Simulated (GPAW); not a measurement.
Records of electronic-structure calculations.

Core-hole calculation of the N K edge in wurtzite (GaN)₁₋ₓ(InN)ₓ at x = 0.875. The cell holds 16 atoms: 1 Ga, 8 N and 7 In. Its edges and angles: a = 7.001 Å, b = 6.063 Å, c = 5.638 Å, α = 90.0°, β = 90.0°, γ = 90.0°. 16-atom wurtzite cell, 7 of 8 Ga sites taken by In at random, lattice constants typed for the ends and interpolated (Vegard), atoms relaxed. The calculation used X-ray absorption from dipole matrix elements to empty bands, plane-wave PAW PBE (and 2 further levels or steps) in GPAW 26.7.0, with absorber element N, edge K, core hole XCH, cutoff 500 eV, 3×3×3 k-mesh, smearing width 0.1 eV, charge keyword -1 e, hole distance 5.638 Å, k mesh spectrum 4×4×4, empty bands 124, core width tabulated 0.1163 eV in one of its runs. The absorber and edge are N K, atom 2 of the ground-state input (counted from 1). The surroundings are 1 Ga at 1.99 Å and 3 In at 2.16 Å (distorted tetrahedral) and the highest intensity below 16 eV is 3.7 eV above the zero, height 3.23. The photon energy of the zero, with the added terms is 397.1 eV (raw 405.0 eV; uncertain by a few eV). It took 6 runs, 18 min in all on 4 MPI ranks of Arm Neoverse V1, shared host (the runs of this entry). The N K edge of atom 2, with 1 Ga at 1.99 Å and 3 In at 2.16 Å (distorted tetrahedral), has its highest intensity of the first 16 eV at 3.7 eV above the zero, near 401 eV in photon energy (uncertain by a few eV), 3.2 times the mean level of the first 20 eV (Gaussian full width 0.9 eV up to 4 eV, rising linearly to 3.5 eV at 25 eV). At the N K edge of atom 2 polarisation matters most near 3.8 eV, where the curves differ by 2.1 on this scale. The holes are only 5.6 Å apart, so the shape is probably not converged with cell size; no larger cell was run here. The mesh is coarse (0.28 Å⁻¹ between points), so small maxima may be mesh ripples.

[Hosts, paths, dates, database ids (printed as entryN), source tags and the programs' standing remarks are cut or masked in the printed files.]

[Lists of maxima count a maximum above −3 eV only where it reaches 4 % of the highest in the window and stands out from its surroundings by 2 % of it (1.5 % where it reaches 55 %); shoulders and weaker maxima are passed over, and of the rest the first, up to two pre-edge ones and the few strongest are named.]
